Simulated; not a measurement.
# V2N(OH)2 MXene bilayer (AA) in a perpendicular field

What dipole does a perpendicular field induce in the V2N(OH)2 MXene bilayer (AA)? A positive field points along +c.

Method: plane-wave DFT, PBE-D3(BJ), built-in PAW.

**1. The starting structure**

The cell holds 14 atoms: 4 H, 4 O, 4 V and 2 N. Its edges and angles: a = 2.941 Å, b = 2.941 Å, c = 61.763 Å, α = 90.0°, β = 90.0°, γ = 120.0°. Regions: layer 1: V2N(OH)2 MXene, 7 atoms (2 H, 2 O, 2 V and 1 N); layer 2: V2N(OH)2 MXene, 7 atoms (2 H, 2 O, 2 V and 1 N). Vacuum lies along c.

**2. Relaxation**

The starting cell is a guess, so the in-plane lattice and the atoms are relaxed first, with the slab cut off from its images along the normal.

input.yaml reads:

```yaml
crystal:
  lattice:
    - [2.940652, 0.0, 0.0]
    - [-1.470326, 2.5466793357, 0.0]
    - [0.0, 0.0, 61.7634617275]
  atoms:
    - { symbol: H, position: [0.3333333333, 0.6666666667, 0.375626614] }
    - { symbol: O, position: [0.3333333333, 0.6666666667, 0.3914936003] }
    - { symbol: V, position: [0.6666666667, 0.3333333333, 0.4097173602], spin: 2.0 }
    - { symbol: "N", position: [0.0, 0.0, 0.4285035956] }
    - { symbol: V, position: [0.3333333333, 0.6666666667, 0.4472898311], spin: 2.0 }
    - { symbol: O, position: [0.6666666667, 0.3333333333, 0.465513591] }
    - { symbol: H, position: [0.6666666667, 0.3333333333, 0.4813805773] }
    - { symbol: H, position: [0.3333333333, 0.6666666667, 0.5186194227] }
    - { symbol: O, position: [0.3333333333, 0.6666666667, 0.534486409] }
    - { symbol: V, position: [0.6666666667, 0.3333333333, 0.5527101689], spin: -2.0 }
    - { symbol: "N", position: [0.0, 0.0, 0.5714964044] }
    - { symbol: V, position: [0.3333333333, 0.6666666667, 0.5902826398], spin: -2.0 }
    - { symbol: O, position: [0.6666666667, 0.3333333333, 0.6085063997] }
    - { symbol: H, position: [0.6666666667, 0.3333333333, 0.624373386] }
  periodic: [true, true, false]
magnetization:
  spin_polarized: true
kpoints:
  mp_grid: { grid: [12, 12, 1] }
hamiltonian:
  xc: pbe
  dispersion: d3bj
scf:
  occupations: { method: fermi_dirac, width: 0.05 }
  convergence: { dr2_threshold: 1.0e-09 }
relax:
  f_tol: 0.004
  max_steps: 90
  cell: {}
output:
  write_potential: true
  write_density: true
  volumetric_format: npy
```

Launch:

```bash
$ dft run input.yaml --threads 4 --pin off --max-ram 12288MiB --backend cpu --events-out ev --progress --plain --runs-dir out
```

Numbers of over 12 decimals in the logs are rounded to 6 here.

Log:

```text
Warning: relax.cell: scf.convergence.dr2_threshold = 1e-9 eV is looser than the 2.17626100254e-10 eV advised for a relaxation that steers and ends on the stress (1e-10 eV for each atom of the cell: 14, times the square of relax.cell.stress_2d_tol = 0.05 N/m over 25.4 Å (the atoms' height at the walk's start and 5 Å past either face), 1.971e-2 GPa, over a crystal's default 0.05). What an SCF threshold leaves in a stress goes as its square root, and in the free energy as the threshold itself, and one threshold admits the most on a small cell: [figures from the program's tests cut] Set scf.convergence.dr2_threshold to 2.17626100254e-10 eV or tighter. [rest of the remark cut]
Engine: dft, x86_64-unknown-linux-gnu
Pseudopotentials: kind: paw
Pseudopotential: H, paw, valence charge 1, recommended cutoff 420 eV (normal), H.paw
Pseudopotential: O, paw, valence charge 6, recommended cutoff 420 eV (normal), O.paw
Pseudopotential: V, paw, valence charge 13, recommended cutoff 420 eV (normal), V.paw
Pseudopotential: N, paw, valence charge 5, recommended cutoff 420 eV (normal), N.paw
Functional definition: PBE
  parameter kappa = 0.804
  parameter beta = 0.066725
  exchange = pbe_x(kappa = kappa, mu = beta*pi^2/3)
  correlation = pbe_c(beta = beta)
Crystal: 14 atoms, lattice volume = 462.540 Å³
Basis set: ecut = 420 eV, 8907 PW (Γ), exchange–correlation on 40×40×864 points (8 copies of the dense FFT grid, shifted against one another)
Bands: 63, of which v1, the nominal top of the filled ones, is band 45 counted from 1 (44 counted from 0)
Symmetry: 6 space group operations
Space group: P3m1 (ITA 156), of the structure as read, at distance tolerance 7.7e-5 Å
Magnetic group: BNS 164.87 (UNI 1317), of the structure as read, at distance tolerance 7.7e-5 Å
k-points: 19 of 144 (time reversal used)
Non-local potential: H, projectors of the file, l = 0: 2, l = 1: 1
Non-local potential: O, projectors of the file, l = 0: 2, l = 1: 2, l = 2: 1
Non-local potential: V, projectors of the file, l = 0: 3, l = 1: 2, l = 2: 3, l = 3: 1
Non-local potential: N, projectors of the file, l = 0: 2, l = 1: 2, l = 2: 1
PAW form: soft (Blöchl's): semilocal exchange-correlation on the pseudo side does not see the compensation charge
PAW one-centre angular grid: H, 110 points (default); XC on 64 Gauss nodes
PAW one-centre angular grid: O, 110 points (default); XC on 64 Gauss nodes
PAW one-centre angular grid: V, 590 points (default); XC on 64 Gauss nodes
PAW one-centre angular grid: N, 110 points (default); XC on 64 Gauss nodes
Initial density: superposition of atomic densities (neutral atoms: chi_scale 0, normalization atom)
Starting moments: Σ|m| = 8 μB on 4 of 14 sites
Starting magnetic order: antiferromagnet; an inversion exchanges its spin sublattices: spin-degenerate at every k-point
Initial wavefunctions: pseudopotential atomic-orbital guess
Functional: x = pbe(κ = 0.804, μ = 0.219515), c = pbe(β = 0.066725)
SCF iter   1: F=—  HF=-14771.423676 eV  |F-HF|=—  |Δ(HF+E_count)|=         —  Δρ=4.62e-2 (↑4.62e-2 ↓4.62e-2)  dr2=5.04e1  dr2_m=8.42e-1  M=-0.000 μB ∫|m|=6.044 μB  β_m=0.30  ethr=3.10e-3  ⟨swp⟩=11.7  Hψ=15483  notcnv=0  defer=72
Mixer restart at iter 1: flushing history
preconditioner: auto → LDOS  [metal: Δε(μ)=0.039 eV  Ē_g=13.088 eV  σ=0.050 eV  W_gap=0.19  n_scr=40 (ndim 8)  ℏωp=13.1 eV  f_vac=0.713  D(μ)=6.78/eV (n_scr^D=32)]
spin=Collinear: LDOS preconditioning applied to the charge; magnetization (m = ρ↑ − ρ↓) channel mixes plain (no charge-response kernel on spin).
SCF iter   2: F=—  HF=-14761.756324 eV  |F-HF|=—  |Δ(HF+E_count)|=    9.67e0  Δρ=2.64e-2 (↑2.64e-2 ↓2.64e-2)  dr2=1.35e1  dr2_m=5.10e-1  M=-0.000 μB ∫|m|=5.776 μB  β_m=0.41  ethr=3.10e-3  ⟨swp⟩=4.6  Hψ=5726  notcnv=0  defer=204
SCF iter   3: F=—  HF=-14759.879786 eV  |F-HF|=—  |Δ(HF+E_count)|=    1.88e0  Δρ=1.40e-2 (↑1.40e-2 ↓1.40e-2)  dr2=1.58e1  dr2_m=2.39e-1  M=0.001 μB ∫|m|=5.339 μB  β_m=0.62  ethr=3.10e-3  ⟨swp⟩=7.4  Hψ=6912  notcnv=0  defer=199
SCF iter   4: F=—  HF=-14759.097818 eV  |F-HF|=—  |Δ(HF+E_count)|=   7.82e-1  Δρ=7.43e-3 (↑7.38e-3 ↓7.43e-3)  dr2=3.77e0  dr2_m=1.05e-1  M=0.001 μB ∫|m|=5.103 μB  β_m=0.79  ethr=3.10e-3  ⟨swp⟩=5.2  Hψ=4595  notcnv=0  defer=164
SCF iter   5: F=—  HF=-14759.254802 eV  |F-HF|=—  |Δ(HF+E_count)|=   1.57e-1  Δρ=4.92e-3 (↑4.92e-3 ↓4.89e-3)  dr2=4.00e1  dr2_m=5.42e-2  M=0.001 μB ∫|m|=4.584 μB  β_m=0.48  ethr=3.10e-3  ⟨swp⟩=5.5  Hψ=4483  notcnv=0  defer=161  recentre
SCF iter   6: F=—  HF=-14759.002655 eV  |F-HF|=—  |Δ(HF+E_count)|=   2.52e-1  Δρ=3.21e-3 (↑3.21e-3 ↓3.20e-3)  dr2=2.21e-1  dr2_m=3.41e-2  M=0.001 μB ∫|m|=4.729 μB  β_m=0.74  ethr=3.10e-3  ⟨swp⟩=4.0  Hψ=3539  notcnv=0  defer=146
SCF iter   7: F=—  HF=-14759.143661 eV  |F-HF|=—  |Δ(HF+E_count)|=         —  Δρ=5.13e-3 (↑5.10e-3 ↓5.13e-3)  dr2=3.25e-2  dr2_m=1.08e-1  M=0.001 μB ∫|m|=3.702 μB  β_m=0.74  ethr=2.46e-4  ⟨swp⟩=6.0  Hψ=4870  notcnv=0  defer=173
SCF iter   8: F=—  HF=-14759.130836 eV  |F-HF|=—  |Δ(HF+E_count)|=   1.28e-2  Δρ=1.08e-3 (↑1.08e-3 ↓1.05e-3)  dr2=1.16e-1  dr2_m=1.25e-3  M=0.000 μB ∫|m|=3.510 μB  β_m=0.75  ethr=3.61e-5  ⟨swp⟩=4.4  Hψ=5450  notcnv=0  defer=159
SCF iter   9: F=—  HF=-14759.136033 eV  |F-HF|=—  |Δ(HF+E_count)|=   5.20e-3  Δρ=7.30e-4 (↑7.30e-4 ↓7.17e-4)  dr2=2.45e-2  dr2_m=1.91e-3  M=-0.001 μB ∫|m|=3.457 μB  β_m=0.74  ethr=3.61e-5  ⟨swp⟩=5.3  Hψ=4078  notcnv=0  defer=127
SCF iter  10: F=—  HF=-14759.136911 eV  |F-HF|=—  |Δ(HF+E_count)|=   8.78e-4  Δρ=2.57e-4 (↑2.51e-4 ↓2.57e-4)  dr2=1.54e-2  dr2_m=1.98e-4  M=-0.000 μB ∫|m|=3.412 μB  β_m=0.72  ethr=2.72e-5  ⟨swp⟩=3.1  Hψ=3477  notcnv=0  defer=133
SCF iter  11: F=—  HF=-14759.135862 eV  |F-HF|=—  |Δ(HF+E_count)|=   1.05e-3  Δρ=9.90e-5 (↑9.76e-5 ↓9.90e-5)  dr2=1.24e-2  dr2_m=3.11e-5  M=-0.000 μB ∫|m|=3.387 μB  β_m=0.86  ethr=1.71e-5  ⟨swp⟩=3.1  Hψ=3220  notcnv=0  defer=134
SCF iter  12: F=—  HF=-14759.135172 eV  |F-HF|=—  |Δ(HF+E_count)|=   6.90e-4  Δρ=1.16e-4 (↑1.13e-4 ↓1.16e-4)  dr2=1.28e-2  dr2_m=4.17e-5  M=-0.000 μB ∫|m|=3.383 μB  β_m=0.93  ethr=1.38e-5  ⟨swp⟩=2.1  Hψ=2921  notcnv=0  defer=132
SCF iter  13: F=—  HF=-14759.133423 eV  |F-HF|=—  |Δ(HF+E_count)|=   1.75e-3  Δρ=2.02e-4 (↑1.97e-4 ↓2.02e-4)  dr2=9.79e-3  dr2_m=1.56e-4  M=-0.000 μB ∫|m|=3.377 μB  β_m=0.11  ethr=1.38e-5  ⟨swp⟩=2.6  Hψ=2958  notcnv=0  defer=133
SCF iter  14: F=—  HF=-14759.131401 eV  |F-HF|=—  |Δ(HF+E_count)|=   2.02e-3  Δρ=2.51e-4 (↑2.40e-4 ↓2.51e-4)  dr2=7.18e-3  dr2_m=2.19e-4  M=-0.000 μB ∫|m|=3.389 μB  β_m=0.39  ethr=1.09e-5  ⟨swp⟩=3.1  Hψ=2763  notcnv=0  defer=134
[...]
iter 15 met the thresholds in force, and the SCF goes on: an eigenvalue changes by 0.32 meV, over its tolerance of 0.05 meV (output.eigenvalues, Limitations)
SCF iter  15: F=-14760.405375 eV  HF=-14760.405375 eV  |F-HF|=2.98e-10  |Δ(HF+E_count)|=   1.37e-9  Δρ=8.97e-8 (↑8.97e-8 ↓8.73e-8)  dr2=3.21e-10  dr2_m=7.39e-12  M=0.000 μB ∫|m|=4.308 μB  β_m=1.00  ethr=1.00e-12  ⟨swp⟩=8.5  Hψ=14631  notcnv=0
Mixer restart at iter 15: flushing history
SCF iter  16: F=-14760.405375 eV  HF=-14760.405375 eV  |F-HF|=3.46e-9  |Δ(HF+E_count)|=  6.06e-10  Δρ=1.63e-7 (↑1.48e-7 ↓1.63e-7)  dr2=4.97e-9  dr2_m=6.49e-11  M=-0.000 μB ∫|m|=4.308 μB  β_m=1.00  ethr=1.00e-12  ⟨swp⟩=2.3  Hψ=3180  notcnv=0  κ⁻¹=1.0e0(r=1)
SCF iter  17: F=-14760.405375 eV  HF=-14760.405375 eV  |F-HF|=1.03e-8  |Δ(HF+E_count)|=   1.06e-9  Δρ=1.32e-7 (↑1.32e-7 ↓1.11e-7)  dr2=1.14e-8  dr2_m=3.60e-11  M=0.000 μB ∫|m|=4.308 μB  β_m=1.00  ethr=1.00e-12  ⟨swp⟩=1.9  Hψ=2540  notcnv=0  κ⁻¹=8.8e-2(r=2)
SCF iter  18: F=-14760.405375 eV  HF=-14760.405375 eV  |F-HF|=1.39e-9  |Δ(HF+E_count)|=  4.60e-10  Δρ=6.72e-8 (↑6.28e-8 ↓6.72e-8)  dr2=1.20e-9  dr2_m=4.15e-12  M=-0.000 μB ∫|m|=4.308 μB  β_m=1.00  ethr=1.00e-12  ⟨swp⟩=1.2  Hψ=2420  notcnv=0  κ⁻¹=1.1e-3(r=3)
SCF iter  19: F=-14760.405375 eV  HF=-14760.405375 eV  |F-HF|=9.20e-10  |Δ(HF+E_count)|=  5.82e-10  Δρ=1.24e-7 (↑1.24e-7 ↓3.92e-8)  dr2=8.91e-10  dr2_m=9.87e-12  M=-0.000 μB ∫|m|=4.308 μB  ethr=1.00e-12  ⟨swp⟩=8.6  Hψ=13598  notcnv=0
the starting moments were not kept: 2 of 4 ended reversed and 2 kept their direction, counting a site from 0.1 of the cell's largest site moment. The largest reversed, site 4 (counted from 0, in the order of the report's site_moments_mub), started with +2.0 μB and closes at -8.1e-1 μB in its sphere.
SCF 22 converged in 19 iterations: F = -14760.405375 eV  dr2 = 8.91e-10
relax step  22: F+E_penalty+E_count = -14760.40537508 eV  Δ(F+E_penalty+E_count) = -2.496e-3 eV  max|allowed force component| = 8.688e-4 eV/Å  Δτ_max = 0.0000 Å  P = +0.028 N/m  Ω = 492.733 Å³  fix = [c, alpha, beta]  reactions: c +0.000 N/m  stress off target by 2.77e-2 N/m on what of the cell is left free  SCF on the basis re-selected at this cell (its energy is not comparable with the rows above)  (19 SCF iters)
basis re-selected at this cell: Δ(F+E_penalty+E_count) = -2.496e-3 eV, ΔP = +0.018 N/m vs the last step (what re-selecting the basis moved, of the pressure what is left beyond the Pulay correction that the steps carried, after the strain that the cell walked since its last selection, with what the two solves' SCF thresholds leave and, on support functions, any second-order correction that the steps lacked; it is no m [...]
WARN: The output density's exchange-correlation potential varies sharply where the density is thin. Do not read a vacuum level from v_tot or v_xc, or from such a field of the output density. On a cell that repeats whose density bears no net charge and no dipole along the vacuum's axis use v_es (v_loc + v_h of the components); under efield.dipole_correction with no amplitude use v_es + v_field, which holds any externa [...]
SCF converged after 19 iterations
an eigenvalue changed by more than its tolerance at an iteration that met the thresholds in force, so the SCF went on 2 times, its first undamped step at iteration 15: the last check found none over its tolerance
Magnetization: -0.0000 μB (45.0000 up, 45.0000 down)
Absolute magnetization: 4.3070 μB (∫|ρ↑−ρ↓|, with the PAW one-centre terms)
Spin contamination: 1.0587 ħ² per cell (⟨S²⟩ above its minimum at these occupations)
Per-site moments (μB) at R_I (Å): [(0.00258509, 0.400763), (0.00598089, 0.400763), (0.795460, 0.828170), (0.000366327, 0.824771), (-0.811241, 0.824771), (-0.00664013, 0.401185), (-0.0019767, 0.401185), (0.00197669, 0.401185), (0.00664009, 0.401185), (0.811239, 0.824771), (-0.000366352, 0.824771), (-0.795458, 0.828170), (-0.00598087, 0.400763), (-0.00258509, 0.400763)]
Free energy (F): -14760.405375 eV
Harris-Foulkes:  -14760.405375 eV  (|F-HF|=9.20e-10)
Internal energy: -14760.342389 eV  (E = F + TS)
E sigma→0 (E₀):  -14760.373882 eV
Entropy (-TS):   -0.062986 eV (-4.499 meV/atom)
Fermi energy:    -2.037277 eV
--- Per-component energies (eV) ---
  E_band       = -2134.489856
  E_kinetic    = 2376.041771
  E_local      = -1021099.377743  (includes V_loc(G=0)·N_el)
  E_nonlocal   = 111.673642
  E_hartree    = 509348.699429
  E_xc         = -973.959359
  E_vxc        = -1238.809654  (∫ρ·V_xc dr)
  E_paw        = -5345.323897  (= ΣΔE_a)
  E_vpaw       = -981.425635  (= ΣTr[D̂ρ^β])
  E_aug_tail   = 0.006199  (compensation charges beyond the density's cutoff)
  E_ewald      = 500824.790911
  E_disp       = -2.893342  (pairwise vdW)
  E_smearing   = -0.062986  (= −TS)
  E_closure    = -0.000000  (closes the sum)
  Σ components = -14760.405375   (vs F -14760.405375, Δ=0.00e0)
--- Forces (eV/Å), atoms counted from 1 ---
  atom   1  H      0.00000000     0.00000000     0.00038658
  atom   2  O      0.00000000     0.00000000     0.00069125
  atom   3  V      0.00000000    -0.00000000    -0.00085794
  atom   4  N      0.00000000    -0.00000000    -0.00040743
  atom   5  V     -0.00000000     0.00000000    -0.00036204
  atom   6  O     -0.00000000    -0.00000000     0.00072784
  atom   7  H      0.00000000    -0.00000000     0.00062349
  atom   8  H      0.00000000     0.00000000    -0.00062382
  atom   9  O      0.00000000     0.00000000    -0.00072960
  atom  10  V     -0.00000000    -0.00000000     0.00035034
  atom  11  N      0.00000000     0.00000000     0.00040822
  atom  12  V      0.00000000     0.00000000     0.00086898
  atom  13  O     -0.00000000    -0.00000000    -0.00068824
  atom  14  H     -0.00000000    -0.00000000    -0.00038453
  max |Σ_I F_I| component: 3.09e-6 eV/Å
--- 2D stress c σ (N/m, compression-positive) ---
        0.027707       0.000000      -0.000000
        0.000000       0.027707       0.000000
       -0.000000       0.000000       0.000000
  P = ½ c Tr σ = 0.0277 N/m
--- Band table (eV; the first three rows and the last of 38) ---
  k-point 0 ↑: bands = [... 41 lower, -3.5673, -3.5637, -3.5637, -2.5130, -2.4295, -2.1676, -2.0672, -1.1902, ... 14 higher]
  k-point 1 ↑: bands = [... 41 lower, -3.6113, -3.4320, -3.4239, -2.4781, -2.4170, -2.0538, -1.9706, -1.2145, ... 14 higher]
  k-point 2 ↑: bands = [... 41 lower, -3.8230, -3.1083, -3.0942, -2.4225, -2.3846, -1.7879, -1.7304, -1.2272, ... 14 higher]
  k-point 18 ↓: bands = [... 41 lower, -2.9471, -2.8636, -2.8072, -2.6281, -2.5779, -0.9711, -0.8940, -0.8918, ... 14 higher]
  the weakly bound empty levels are not read free of the cell's end (no_gap_told)
--- Relaxed structure (20 steps of the walk, 19 accepted, 2 SCFs on fresh bases) ---
  F+E_penalty+E_count = -14760.40537508 eV   max|allowed force component| = 8.688e-4 eV/Å   (the final SCF, on the basis selected at the relaxed cell)
  cell:  # Å, volume = 492.7328 Å³
    - [3.035111, 0, 0]
    - [-1.517556, 2.628483, 0]
    - [0, 0, 61.7634617275]
  atoms:
    - { symbol: H, position: [0.333333, 0.666667, 0.392124] }
    - { symbol: O, position: [0.333333, 0.666667, 0.407854] }
    - { symbol: V, position: [0.666667, 0.333333, 0.427708] }
    - { symbol: N, position: [2.34262385336044e-17, 0, 0.443573] }
    - { symbol: V, position: [0.333333, 0.666667, 0.459163] }
    - { symbol: O, position: [0.666667, 0.333333, 0.479453] }
    - { symbol: H, position: [0.666667, 0.333333, 0.495200] }
    - { symbol: H, position: [0.333333, 0.666667, 0.504800] }
    - { symbol: O, position: [0.333333, 0.666667, 0.520547] }
    - { symbol: V, position: [0.666667, 0.333333, 0.540837] }
    - { symbol: N, position: [-2.3426236519543062e-17, 0, 0.556427] }
    - { symbol: V, position: [0.333333, 0.666667, 0.572292] }
    - { symbol: O, position: [0.666667, 0.333333, 0.592146] }
    - { symbol: H, position: [0.666667, 0.333333, 0.607876] }
```

It took 22 min on 4 threads of Intel Xeon Platinum 8375C at 2.90GHz (Ice Lake), shared host; peak memory 2.8 GiB.

Step by step:

| step | energy less that of the first step (eV) | largest force component (eV/Å) | volume (Å³) |
| --- | --- | --- | --- |
| 1 | 0.0000 | 2.8934 | 462.54 |
| 2 | -0.6636 | 1.7536 | 479.98 |
| 3 | -0.8662 | 0.7674 | 485.32 |
| 4 | -0.9350 | 0.1303 | 483.29 |
| 5 | -0.9401 | 0.0548 | 485.55 |
| 6 | -0.9415 | 0.0118 | 485.37 |
| 7 | -0.9426 | 0.0424 | 485.39 |
| 8 | -0.9433 | 0.0394 | 485.62 |
| 9 | -0.9445 | 0.0817 | 486.22 |
| 10 | -0.9642 | 0.3829 | 487.25 |
| 11 | -1.0213 | 0.2635 | 488.72 |
| 12 | -1.0282 | 1.1124 | 489.64 |
| 13 | -0.9016 | 1.5210 | 491.27 |
| 14 | -1.0271 | 0.9392 | 491.19 |
| 15 | -1.0509 | 0.0153 | 490.42 |
| 16 | -1.0509 | 0.0119 | 490.61 |
| 17 | -1.0509 | 0.0062 | 490.66 |
| 18 | -1.0509 | 0.0006 | 490.65 |
| 19* | -1.0988 | 0.0035 | 490.65 |
| 20 | -1.0965 | 0.0255 | 493.46 |
| 21 | -1.0975 | 0.0009 | 492.73 |
| 22* | -1.1000 | 0.0009 | 492.73 |

Relaxation steps marked * repeat the geometry before them on a plane-wave basis chosen anew for their cell, so energy and pressure can jump there. Relaxation step 13 was tried and not accepted.

Forces are held to the 6 operations that the run works with; a distortion that breaks them can't arise in this run.

| cell as run | before | after | change |
| --- | --- | --- | --- |
| a (Å) | 2.941 | 3.035 | +3.2 % |
| b (Å) | 2.941 | 3.035 | +3.2 % |

The atoms that moved most (Å, along periodic axes as changes of fractional coordinates times the final cell, across vacuum about the mean position):

| atom | dx | dy | dz | length |
| --- | --- | --- | --- | --- |
| V3 | 0.000 | 0.000 | 1.111 | 1.111 |
| V12 | 0.000 | 0.000 | -1.111 | 1.111 |
| H14 | 0.000 | 0.000 | -1.019 | 1.019 |
| H1 | 0.000 | 0.000 | 1.019 | 1.019 |
| O13 | 0.000 | 0.000 | -1.010 | 1.010 |
| O2 | 0.000 | 0.000 | 1.010 | 1.010 |
| N4 | 0.000 | 0.000 | 0.931 | 0.931 |
| N11 | 0.000 | 0.000 | -0.931 | 0.931 |

Final coordinates:

```cif
data_structure
_symmetry_space_group_name_H-M 'P 1'
_symmetry_Int_Tables_number 1
_cell_length_a 3.0351
_cell_length_b 3.0351
_cell_length_c 61.7635
_cell_angle_alpha 90.000
_cell_angle_beta 90.000
_cell_angle_gamma 120.000
_cell_volume 492.73
loop_
_atom_site_label
_atom_site_type_symbol
_atom_site_fract_x
_atom_site_fract_y
_atom_site_fract_z
_atom_site_occupancy
H1 H 0.33333 0.66667 0.39212 1
O2 O 0.33333 0.66667 0.40785 1
V3 V 0.66667 0.33333 0.42771 1
N4 N 0.00000 0.00000 0.44357 1
V5 V 0.33333 0.66667 0.45916 1
O6 O 0.66667 0.33333 0.47945 1
H7 H 0.66667 0.33333 0.49520 1
H8 H 0.33333 0.66667 0.50480 1
O9 O 0.33333 0.66667 0.52055 1
V10 V 0.66667 0.33333 0.54084 1
N11 N 0.00000 0.00000 0.55643 1
V12 V 0.33333 0.66667 0.57229 1
O13 O 0.66667 0.33333 0.59215 1
H14 H 0.66667 0.33333 0.60788 1
```

This step gave:

```
energy at zero smearing : -14760.3739 eV
```

Site moment by atom:

| atom | site moment (μB) |
| --- | --- |
| H1 | 0.003 |
| O2 | 0.006 |
| V3 | 0.795 |
| N4 | 0.000 |
| V5 | -0.811 |
| O6 | -0.007 |
| H7 | -0.002 |
| H8 | 0.002 |
| O9 | 0.007 |
| V10 | 0.811 |
| N11 | 0.000 |
| V12 | -0.795 |
| O13 | -0.006 |
| H14 | -0.003 |

The lattice constant a goes from 2.941 to 3.035 Å.

(Part 1 of 4 ends here.)

[Logs are printed without paths, hosts, clocks, repeated set-up lines and the standing remarks that a program may print on its own settings, such as how far it seeks lower states.]

[Hosts, paths, dates, database ids (printed as entryN), source tags and the programs' standing remarks are cut or masked in the printed files.]

[Maps of the electrostatic potential energy from the program leave out the sawtooth potential of an applied field or a dipole correction, so their vacuum need not be flat; planar profiles and work functions include it.]
